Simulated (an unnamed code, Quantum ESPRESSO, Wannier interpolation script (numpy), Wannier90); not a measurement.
**honeycomb sheet of GaAs: intrinsic spin Hall effect**

Aim: the intrinsic spin Hall conductivity of honeycomb sheet of GaAs and its change with filling.

Calculated with the unnamed code; PBE, plane waves, spinors with spin–orbit coupling; Wannier interpolation.

## (1) The structure

The cell holds 2 atoms: 1 Ga and 1 As. Cell: a = 4.043 Å, b = 4.043 Å, c = 13.600 Å, α = 90.0°, β = 90.0°, γ = 120.0°. own sheet built from covalent radii, 13 A of vacuum; start for a relaxation. Vacuum lies along c.

 

## (2) Coarse relaxation

The built sheet is only a guess, so atoms and in-plane cell are relaxed first, cheaply: no spin–orbit coupling and a coarse mesh. The height of the cell is held.

input.yaml

```yaml
crystal:
  lattice:
    - [4.042808, 0.0, 0.0]
    - [-2.021404, 3.501175, 0.0]
    - [0.0, 0.0, 13.6]
  atoms:
    - { symbol: Ga, position: [0.33333333, 0.66666667, 0.52205882] }
    - { symbol: As, position: [0.66666667, 0.33333333, 0.47794118] }
kpoints:
  mp_grid: { grid: [5, 5, 1] }
scf:
  occupations: { method: fermi_dirac, width: 0.05 }
  max_iter: 100
hamiltonian:
  xc: pbe
relax:
  adjacent_minimum: "off"
  f_tol: 0.05
  max_steps: 40
  cell: { fix: [c, alpha, beta] }
```

The run is started by

```sh
dft run input.yaml --threads 4 --pin off --max-ram 10240MiB --backend cpu --events-out ev --progress --plain --runs-dir out
```

Numbers of over 12 decimals in the logs are rounded to 6 here.

The log of the run:

```text
Engine: dft, aarch64-unknown-linux-gnu
Pseudopotentials: kind: paw
Pseudopotential: Ga, paw, valence charge 13, recommended cutoff 420 eV (normal), Ga.paw
Pseudopotential: As, paw, valence charge 15, recommended cutoff 420 eV (normal), As.paw
Functional definition: PBE
  parameter kappa = 0.804
  parameter beta = 0.066725
  exchange = pbe_x(kappa = kappa, mu = beta*pi^2/3)
[...]
--- Relaxed structure (1 steps of the walk, 1 accepted, 1 SCFs on fresh bases) ---
  F+E_penalty+E_count = -8639.01535457 eV   max|allowed force component| = 3.809e-2 eV/Å   (the final SCF, on the basis selected at the relaxed cell)
  cell:  # Å, volume = 192.5023 Å³
    - [4.042808, 0.0, 0.0]
    - [-2.021404, 3.501175, 0.0]
    - [0.0, 0.0, 13.6]
  atoms:
    - { symbol: Ga, position: [0.333333, 0.666667, 0.52205882] }
    - { symbol: As, position: [0.666667, 0.333333, 0.47794118] }
[key lines of the parts left out:]
SCF converged after 6 iterations
Free energy (F): -8639.015355 eV
Fermi energy:    -1.592993 eV
P = ⅓ Tr σ = -0.0186 GPa (-0.186 kbar)
```

Run time: 1.1 s. Hardware: 4 threads of Arm Neoverse V2, shared host; peak memory 0.42 GiB; 3.7 s of CPU time.

Little changed from the start: no atom moved by 0.005 Å and no cell edge by 0.1 %.

## (3) Relaxation

A finer mesh and a tighter force limit carry the relaxation on; a new start also renews the basis for the changed cell.

input.yaml

```yaml
crystal:
  lattice:
    - [4.0428083287, 0.0, 0.0]
    - [-2.0214041644, 3.5011747153, 0.0]
    - [0.0, 0.0, 13.6]
  atoms:
    - { symbol: Ga, position: [0.3333333333, 0.6666666667, 0.52205882] }
    - { symbol: As, position: [0.6666666667, 0.3333333333, 0.47794118] }
kpoints:
  mp_grid: { grid: [7, 7, 1] }
scf:
  occupations: { method: fermi_dirac, width: 0.05 }
  max_iter: 100
hamiltonian:
  xc: pbe
relax:
  adjacent_minimum: "off"
  f_tol: 0.01
  max_steps: 60
  cell: { fix: [c, alpha, beta] }
```

The log of the run:

```text
[...]
Crystal: 2 atoms, lattice volume = 192.502 Å³
Basis set: ecut = 420 eV, 3765 PW (Γ), exchange–correlation on 60×60×192 points (8 copies of the dense FFT grid, shifted against one another)
Bands: 18, of which v1, the nominal top of the filled ones, is band 14 counted from 1 (13 counted from 0)
Symmetry: 6 space group operations
[...]
k-points: 8 of 49 (time reversal used)
[...]
0.000000      -0.002910      -0.000000
        0.000000      -0.000000      -0.002538
  P = ⅓ Tr σ = -0.0028 GPa (-0.028 kbar)
--- Relaxed structure (3 steps of the walk, 3 accepted, 1 SCFs on fresh bases) ---
[...]
cell:  # Å, volume = 192.5198 Å³
    - [4.042993, 2.886884729530997e-11, 0]
    - [-2.021496, 3.501335, 0]
    - [0, 0, 13.6]
  atoms:
    - { symbol: Ga, position: [0.333333, 0.666667, 0.521441] }
    - { symbol: As, position: [0.666667, 0.333333, 0.478559] }
[key lines of the parts left out:]
SCF converged after 5 iterations
Free energy (F): -8639.048351 eV
Fermi energy:    -1.628815 eV
```

Run time: 2.2 s. Hardware: 4 threads; peak memory 0.44 GiB; 7.6 s of CPU time.

The steps of the relaxation:

| step | energy less that of the first step (eV) | largest force component (eV/Å) | pressure (GPa) | volume (Å³) |
| --- | --- | --- | --- | --- |
| 1 | 0.0000 | 0.0468 | -0.03 | 192.50 |
| 2 | -0.0003 | 0.0121 | -0.02 | 192.67 |
| 3 | -0.0004 | 0.0006 | 0.00 | 192.52 |
| 4* | -0.0004 | 0.0006 | 0.00 | 192.52 |

Relaxation steps marked * repeat the geometry before them on a plane-wave basis chosen anew for their cell, so energy and pressure can jump there.

The run keeps the 6 symmetry operations that it works with, so distortions that break them were not tested.

| cell as run | before | after | change |
| --- | --- | --- | --- |
| a (Å) | 4.043 | 4.043 | +0.0 % |
| b (Å) | 4.043 | 4.043 | +0.0 % |

The relaxed structure:

```cif
data_structure
_symmetry_space_group_name_H-M 'P 1'
_symmetry_Int_Tables_number 1
_cell_length_a 4.0430
_cell_length_b 4.0430
_cell_length_c 13.6000
_cell_angle_alpha 90.000
_cell_angle_beta 90.000
_cell_angle_gamma 120.000
_cell_volume 192.52
loop_
_atom_site_label
_atom_site_type_symbol
_atom_site_fract_x
_atom_site_fract_y
_atom_site_fract_z
_atom_site_occupancy
Ga1 Ga 0.33333 0.66667 0.52144 1
As2 As 0.66667 0.33333 0.47856 1
```

## (4) The state with spin–orbit coupling

A spin Hall current needs spin–orbit coupling here, so the states are spinors from the start. The run fixes the density and the energy scale for the windows of the Wannier step. A path through the zone is solved too, as a test for the model.

input.yaml

```yaml
crystal:
  lattice:
    - [4.0429929248, 0.0, 0.0]
    - [-2.0214964624, 3.5013345802, 0.0]
    - [0.0, 0.0, 13.6]
  atoms:
    - { symbol: Ga, position: [0.3333333333, 0.6666666667, 0.5214411794] }
    - { symbol: As, position: [0.6666666667, 0.3333333333, 0.4785588206] }
kpoints:
  mp_grid: { grid: [6, 6, 1] }
  band_path:
    path:
      - [0.0, 0.0, 0.0]
      - [0.5, 0.0, 0.0]
      - [0.3333333333, 0.3333333333, 0.0]
      - [0.0, 0.0, 0.0]
    npoints: 15
scf:
  occupations: { method: fermi_dirac, width: 0.05 }
  n_extra_bands: 10
  max_iter: 120
hamiltonian:
  xc: pbe
magnetization:
  noncollinear: true
  spin_orbit: true
output:
  write_bands: true
  eigenvalues: true
checkpoint:
  write: ck
```

The log of the run:

```text
[...]
non-collinear run that drives no moment, with spin-orbit: no starting moment large enough to seed its density (crystal.atoms[].spin), no starting occupations that ask for one, no magnetisation constraint and no magnetic field, so the semilocal B_xc is pinned to zero
Crystal: 2 atoms, lattice volume = 192.520 Å³
Basis set: ecut = 420 eV, 3765 PW (Γ)
Bands: 38, of which v1, the nominal top of the filled ones, is band 28 counted from 1 (27 counted from 0)
Symmetry: 6 space group operations + 6 with time reversal
[...]
k-points: 7 of 36 (time reversal used)
Projection manifold: j_resolved (fully-relativistic pseudo-atomic orbitals)
[...]
SCF iter   1: F=—  HF=-8639.557389 eV  |F-HF|=—  |Δ(HF+E_count)|=         —  Δρ=1.87e-2  dr2=1.18e0  dr2_m=0.00e0 (ungated)  ethr=3.10e-3  |M|=0.00e0 ∫|m|=0.00e0 μB  |m|>n=0.0e0 m-floor=0.0e0 τ_xc=0.0e0  β_m=0.30  ⟨swp⟩=9.3  Hψ=1519  notcnv=0  defer=4
[...]
spin=Noncollinear: Resta preconditioning applied to the charge; magnetization (m_x, m_y, m_z) channels mix plain (no charge-response kernel on spin).
SCF iter   2: F=—  HF=-8639.309169 eV  |F-HF|=—  |Δ(HF+E_count)|=   2.48e-1  Δρ=1.13e-2  dr2=2.86e-1  dr2_m=0.00e0 (ungated)  ethr=3.10e-3  |M|=0.00e0 ∫|m|=0.00e0 μB  |m|>n=0.0e0 m-floor=0.0e0 τ_xc=0.0e0  β_m=0.42  ⟨swp⟩=2.6  Hψ=380  notcnv=0  defer=32
[...]
SCF iter   8: F=-8639.248706 eV  HF=-8639.248706 eV  |F-HF|=1.71e-7  |Δ(HF+E_count)|=   1.97e-7  Δρ=8.52e-6  dr2=9.32e-8  dr2_m=0.00e0 (ungated)  ethr=3.57e-10  |M|=0.00e0 ∫|m|=0.00e0 μB  |m|>n=0.0e0 m-floor=0.0e0 τ_xc=0.0e0  ⟨swp⟩=12.3  Hψ=1340  notcnv=0
SCF 1 converged in 8 iterations: F = -8639.248706 eV  dr2 = 9.32e-8
[...]
NSCF: frozen V_eff on 46 k-points
SCF converged after 8 iterations
Magnetization: |M| = 0.0000 μB,  M = (+0.0000, +0.0000, +0.0000) μB
Absolute magnetization: 0.0000 μB (∫|m|)
  site 0: m = (+0.0000, +0.0000, +0.0000) μB, |m| = 0.0000 μB  (R = 0.99 Å)
  site 1: m = (+0.0000, +0.0000, +0.0000) μB, |m| = 0.0000 μB  (R = 0.99 Å)
Free energy (F): -8639.248706 eV
[...]
Internal energy: -8639.248705 eV  (E = F + TS)
E sigma→0 (E₀):  -8639.248706 eV
Entropy (-TS):   -0.000001 eV (-0.001 meV/atom)
Fermi energy:    -1.580967 eV
[...]
--- Band table (eV; the first three rows and the last of 7) ---
  k-point 0: bands = [... 24 lower, -2.3961, -2.3961, -2.1790, -2.1790, -1.0438, -1.0438, 1.2692, 1.2692, ... 6 higher]
  k-point 1: bands = [... 24 lower, -3.7016, -3.6151, -2.7399, -2.7325, 0.2906, 0.3789, 1.4559, 1.4797, ... 6 higher]
  k-point 2: bands = [... 24 lower, -3.4371, -3.4180, -3.2266, -3.2106, 0.0652, 0.1114, 1.0383, 1.0394, ... 6 higher]
  k-point 6: bands = [... 24 lower, -5.3239, -5.2593, -2.1782, -2.1641, -0.3603, -0.3267, 3.2838, 3.2932, ... 6 higher]
```

Wall time 12 s (4 threads); peak memory 0.88 GiB; 47 s of CPU time.

In the SCF lines HF is the Harris–Foulkes energy and dr2 the Hartree energy of the density residual, in eV; the loop may stop once dr2 is under the threshold and the program's other checks hold. Hψ counts applications of the Hamiltonian.

Read from the output:

```
Fermi energy                      : -1.581 eV
gap, the smaller of mesh and path : 1.12 eV
```

The run, held to time reversal, converged; its Fermi energy lies at -1.58 eV on this program's zero.

## (5) Topological invariants

The run restarts from the converged density, follows the filled states over planes of the zone, and reads parities where the symmetry of the state allows it.

input.yaml, the sections that differ from step 4:

```yaml
kpoints:
  mp_grid: { grid: [6, 6, 1] }
checkpoint:
  read: ck
output:
  topological_invariants: true
# crystal, scf, hamiltonian, magnetization: as in step 4
```

The log of the run:

```text
[...]
Crystal: 2 atoms, lattice volume = 192.520 Å³
Basis set: ecut = 420 eV, 3765 PW (Γ)
Bands: 38, of which v1, the nominal top of the filled ones, is band 28 counted from 1 (27 counted from 0)
[... 1 set-up line left out ...]
[...]
k-points: 7 of 36 (time reversal used)
[...]
--- Topological invariants of the lowest 28 bands, as many as the electrons (of this functional, at the state reached) ---
  two sampled axes: the sheet's index is ν = 0
  bands 28 and 29 are separated throughout the plane, as estimated from the states at the SCF's k-points
  smallest direct gap kept (no minimum is searched for): 1.1353 eV, known to 3.9e-4 eV, at k = (0.0000, 0.0000, 0.0000) in reciprocal vectors
  plane       ν
  k3 = 0      0
[key lines of the parts left out:]
Converged-ψ floor refinement (derivative, response, wavefunction or occupation consumer): ⟨swp⟩=6.0  Hψ=1975  notcnv=0
SCF converged after 3 iterations
Magnetization: |M| = 0.0000 μB,  M = (+0.0000, +0.0000, +0.0000) μB
Free energy (F): -8639.248706 eV
Fermi energy:    -1.580773 eV
```

Run time: 11 s. Hardware: 4 threads; peak memory 0.88 GiB; 42 s of CPU time.

Planes of the zone:

| normal | place | result |
| --- | --- | --- |
| b3 | centre | ν = 0 |

The Z₂ index is 0: no edge states are protected by time reversal.

## (6) Wannier functions

The dense sums are done on a tight-binding model made from this coarse mesh. The frozen window covers the Fermi energy, where the model has to be best; the outer window reaches high to give the trial orbitals states to project on.

Trial orbitals: Ga 4s, Ga 4p, As 4s and As 4p (16 spinor functions). The windows are counted from -1.60 eV, midway between the highest filled and the lowest empty state of the run before: outer to 11.6 eV above it, frozen to 3.6 eV.

input.yaml: that of step 5 with these lines changed.

```diff
@@ -22,2 +22,10 @@
 output:
-  topological_invariants: true
+  wannier:
+    kmesh: [4, 4, 1]
+    projections:
+      - { species: Ga, l: s, shell: 4 }
+      - { species: Ga, l: p, shell: 4 }
+      - { species: As, l: s, shell: 4 }
+      - { species: As, l: p, shell: 4 }
+    seedname: w
+    disentanglement: { window: [-13.4, 10.04], frozen_window: [-13.4, 1.96] }
```

The log of the run:

```text
[...]
Crystal: 2 atoms, lattice volume = 192.520 Å³
Basis set: ecut = 420 eV, 3765 PW (Γ)
Bands: 38, of which v1, the nominal top of the filled ones, is band 28 counted from 1 (27 counted from 0)
[... 1 set-up line left out ...]
[...]
k-points: 7 of 36 (time reversal used)
Projection manifold: j_resolved (fully-relativistic pseudo-atomic orbitals)
[...]
SCF iter   3: F=-8639.248706 eV  HF=-8639.248706 eV  |F-HF|=5.30e-9  |Δ(HF+E_count)|=   1.16e-7  Δρ=1.67e-6  dr2=7.43e-9  dr2_m=0.00e0 (ungated)  ethr=1.89e-10  |M|=0.00e0 ∫|m|=0.00e0 μB  |m|>n=0.0e0 m-floor=0.0e0 τ_xc=0.0e0  ⟨swp⟩=1.0  Hψ=686  notcnv=0
SCF 1 converged in 3 iterations: F = -8639.248706 eV  dr2 = 7.43e-9
[...]
WARN: eigensolver did not converge in 6 slots of this pass, the one above among them; of largest residual over every band (k=2): 4 band(s) unlocked (lowest unlocked band 34, counted from 0; max residual 3.11e-3 eV among the unlocked bands, 3.11e-3 eV over every band); of lowest unlocked band (k=2): band 34
the Wannier pass solved 6 of the 16 points of its mesh, and has the states at the others by symmetry: states obtained by the crystal's operations at points that were solved too leave a residual of 2.22e-13 eV (read by the count's bands and the next), within 6.67e-6 eV
[...]
SCF converged after 3 iterations
Magnetization: |M| = 0.0000 μB,  M = (+0.0000, +0.0000, +0.0000) μB
Absolute magnetization: 0.0000 μB (∫|m|)
  site 0: m = (+0.0000, +0.0000, +0.0000) μB, |m| = 0.0000 μB  (R = 0.99 Å)
  site 1: m = (+0.0000, +0.0000, +0.0000) μB, |m| = 0.0000 μB  (R = 0.99 Å)
Free energy (F): -8639.248706 eV
[...]
Internal energy: -8639.248705 eV  (E = F + TS)
E sigma→0 (E₀):  -8639.248706 eV
Entropy (-TS):   -0.000001 eV (-0.001 meV/atom)
Fermi energy:    -1.580773 eV
[...]
--- Band table (eV; the first three rows and the last of 7) ---
  k-point 0: bands = [... 24 lower, -2.3959, -2.3959, -2.1788, -2.1788, -1.0435, -1.0435, 1.2693, 1.2693, ... 6 higher]
  k-point 1: bands = [... 24 lower, -3.7015, -3.6149, -2.7397, -2.7323, 0.2908, 0.3791, 1.4561, 1.4798, ... 6 higher]
  k-point 2: bands = [... 24 lower, -3.4370, -3.4178, -3.2264, -3.2105, 0.0654, 0.1116, 1.0386, 1.0397, ... 6 higher]
  k-point 6: bands = [... 24 lower, -5.3237, -5.2591, -2.1781, -2.1640, -0.3601, -0.3265, 3.2841, 3.2935, ... 6 higher]
```

Run time: 15 s. Hardware: 4 threads; peak memory 0.89 GiB.

The run warns that some states missed the solver's threshold; the test on the path below shows whether that reached the model.

The run wrote the overlaps, projections and energies for the next step.

## (7) Interpolation on dense meshes

The spin Berry curvature peaks sharply where spin–orbit coupling splits states near the Fermi energy, so the sum is repeated on finer meshes, and a temperature smooths the occupation step.

A script picks the subspace from the projections, lowers the spread by a short descent, and takes spin and orbital operators from the orthonormalised projections. Pairs of states closer than 0.02 eV are damped in the spin and orbital sums (the key broadening serves the optics alone). Meshes are rounded to multiples of the Wannier mesh, and the results are averaged over the point group, which imposes its zeros and equalities. The tops of the windows are set anew from the energies on the Wannier mesh. The cell holds 13.6 Å along the normal, vacuum included. Logs give S/cm of that cell; tables and results give the sheet's conductance, and components with a current or field along the normal have no meaning.

berry.in

```
seed = w
model = projections
fermi_energy = -1.60396
temperature = 300
threads = 4
meshes = 48 48 1  100 100 1  148 148 1
reduce_mesh = true
outer_window = -13.4 9.73
frozen_window = -13.4 1.96
subspace_iterations = 15
spread_steps = 150
start = atomic
broadening = 0.1
plane = -0.5 -0.5 -0.0  1 0 0  0 1 0
plane_points = 61
bands_file = bands.tsv
path = 0 0 0  0.5 0 -0  0.33333333 0.33333333 -0  0 0 0
check_window = 2.06
```

The run is started by

```sh
python berry.py berry.in
```

The log of the run:

```text
Wannier interpolation of Berry-phase quantities

 bands 60, functions 16, k-points 16 (4 4 1), neighbours 8
 states in the outer window: 32 to 38; frozen: 10 to 12
 subspace: Omega_I = 28.1818 A^2 after 15 iterations; least singular value of the projections 3.39e-01; spread descent 51 steps; share on the trial orbitals 0.9700
 total spread 36.5464 A^2
   n      centre (A)                     spread (A^2)
   1    0.0000    2.3748    6.4789     2.2549
   2    0.0000    2.3748    6.4789     2.2549
   3    0.0000    2.8816    7.7265     2.4411
   4    0.0000    2.8816    7.7265     2.4411
   5    0.0000    2.5815    7.3223     3.4515
   6    0.0000    2.5815    7.3223     3.4515
[...]
sums are averaged over 12 operations of the point group (6 with time reversal)

 bands on the path within 2.06 eV of the Fermi level: miss against the run's own, r.m.s. 50.9 meV, largest 179 meV (416 levels)
 model ready after 0 s

 anomalous Hall conductivity at the Fermi level (S/cm)
   mesh            T = 0: yz          zx          xy    |  T: yz          zx          xy       seconds   points summed
   48   48    1          0.0         0.0         0.0  |         0.0         0.0         0.0       0.4      2304
  100  100    1          0.0         0.0         0.0  |         0.0         0.0         0.0       0.2      1040
  148  148    1          0.0         0.0         0.0  |         0.0         0.0         0.0       0.4      2128
 mesh 48 48 1: spin Hall z:xy x:yz y:zx       0.2       0.3       0.4; orbital    -310.3     179.9      76.8; Nernst   0.000   0.000   0.000
 mesh 100 100 1: spin Hall z:xy x:yz y:zx       0.3       0.3       0.3; orbital    -317.8     180.7      76.3; Nernst   0.000   0.000   0.000
 mesh 148 148 1: spin Hall z:xy x:yz y:zx       0.3       0.3       0.3; orbital    -317.8     180.7      76.3; Nernst   0.000   0.000   0.000
 largest part removed by the averaging on the shifted mesh 48 48 1 (noise of model and mesh): ahc 0, shc 0, ohc 12

 at the Fermi level, T = 300 K: states below 8.000, density of states 0.000 /eV a cell
[...]
plasma energies xx yy zz (eV):    0.000    0.000    0.000
[...]
spin Hall conductivity ((hbar/e) S/cm); rows current, columns field
   x         0.0        0.0        0.0
             0.0        0.0        0.3
             0.0       -0.3        0.0
   y         0.0        0.0       -0.3
             0.0        0.0        0.0
             0.3        0.0        0.0
   z         0.0        0.3        0.0
            -0.3        0.0        0.0
             0.0        0.0        0.0
 orbital (atom-centred) Hall conductivity ((hbar/e) S/cm); rows current, columns field
   x       134.8        0.0        0.0
             0.0     -134.8      180.7
             0.0      -76.3        0.0
   y         0.0     -134.8     -180.7
          -134.8        0.0        0.0
            76.3        0.0        0.0
   z         0.0     -317.8        0.0
           317.8        0.0        0.0
             0.0        0.0        0.0
[...]
curvature map on 61 x 61 points: largest |Omega| x y z (A^2)        1.1        1.3       13.7

 done after 2 s
```

Run time: 2.2 s. Hardware: 4 threads; peak memory 0.1 GiB.

The model misses the run's bands near the Fermi energy by more than 50 meV r.m.s. or 400 meV, so its sums are not taken as properties.

This step gave:

```yaml
least_singular_value_of_the_projections: 0.3387
miss_along_the_path_near_the_fermi_energy_r_m_s: 0.05088 eV
miss_along_the_path_near_the_fermi_energy_largest: 0.1788 eV
```

## (8) What came out

| Quantity | Value |
| --- | --- |
| Hall conductivities | none obtained |

In words: No Hall value is taken from this chain: the model missed its limits, as told above.

[Logs and program files are shortened in this print: banners, set-up blocks, solver, clock and traceback lines can be left out without a mark of their own.]

[Logs are printed without paths, hosts, clocks, repeated set-up lines and the standing remarks that a program may print on its own settings, such as how far it seeks lower states.]

[Hosts, paths, dates, database ids (printed as entryN), source tags and the programs' standing remarks are cut or masked in the printed files.]

[Where a cell is said to come from a database of computed structures, the database is the Materials Project.]

[Lattice constants of own cells that a recipe calls measured were typed without a cited source.]

[This study's Quantum ESPRESSO runs used version 7.5.]
